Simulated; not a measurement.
Records of electronic-structure calculations. Some values are withheld and marked by numbers in brackets.

**The 3-layer 2H-WSSe (2H stacking) under a gate**

The cell holds 9 atoms: 3 Se, 3 W and 3 S. Cell: a = 3.217 Å, b = 3.217 Å, c = 62.639 Å, α = 90.0°, β = 90.0°, γ = 120.0°. Regions: layer 1: 2H-WSSe, 3 atoms (1 Se, 1 W and 1 S); layer 2: 2H-WSSe, 3 atoms (1 Se, 1 W and 1 S); layer 3: 2H-WSSe, 3 atoms (1 Se, 1 W and 1 S). Vacuum lies along c.

```xyz
9
Lattice="3.2170 0.0000 0.0000 -1.6085 2.7860 0.0000 0.0000 0.0000 62.6390" Properties=species:S:1:pos:R:3
Se    0.0000    1.8573   23.4500
W     0.0000    0.0000   25.1693
S     0.0000    1.8573   26.7114
Se    0.0000    0.0000   29.6905
W     0.0000    1.8573   31.4080
S     0.0000    0.0000   32.9494
Se    0.0000    1.8573   35.9269
W     0.0000    0.0000   37.6453
S     0.0000    1.8573   39.1890
```

```
method                                        : plane-wave DFT, PBE-D3(BJ), built-in PAW (and 1 further level or step)
program                                       : unnamed code
settings of one run                           : cutoff 420 eV, 36×36×1 k-mesh, Fermi-Dirac occupations, smearing width 0.05 eV, 3 layers, stack 3-layer 2H-WSSe (2H stacking), gates one, above, added electrons 0, PAW set soft 2, distance from the layer to a gate 5 Å
cost                                          : 10 runs, 59 min in all on 4 threads of Arm Neoverse V1, shared host (the runs of this entry)
notes                                         : The program’s warnings: xc potential rough in thin density. Spin-orbit coupling is left out, which matters for the bands of elements this heavy.
gap with uncharged gates                      : 0.383 eV
gate voltage at 10×10¹³ holes per cm²         : -7.62 V
gate voltage at 10×10¹³ electrons per cm²     : +8.48 V
total capacitance near 6.5×10¹³ holes per cm² : [1]
```

Fill in the bracketed values.

[1] total capacitance near 6.5×10¹³ holes per cm² (2H-WSSe 3 layers, 2H (AA')): 2.14 µF/cm². Plates 5 Å apart would give 1.77 µF/cm² in vacuum; the computed total runs from 1.5 to 2.14 µF/cm². A value over that of the plates means that the screening charge has its centre outside the outer atoms; a low density of states works the other way.

[Logs are printed without paths, hosts, clocks, repeated set-up lines and the standing remarks that a program may print on its own settings, such as how far it seeks lower states.]

[Hosts, paths, dates, database ids (printed as entryN), source tags and the programs' standing remarks are cut or masked in the printed files.]

[Maps of the electrostatic potential energy from the program leave out the sawtooth potential of an applied field or a dipole correction, so their vacuum need not be flat; planar profiles and work functions include it.]
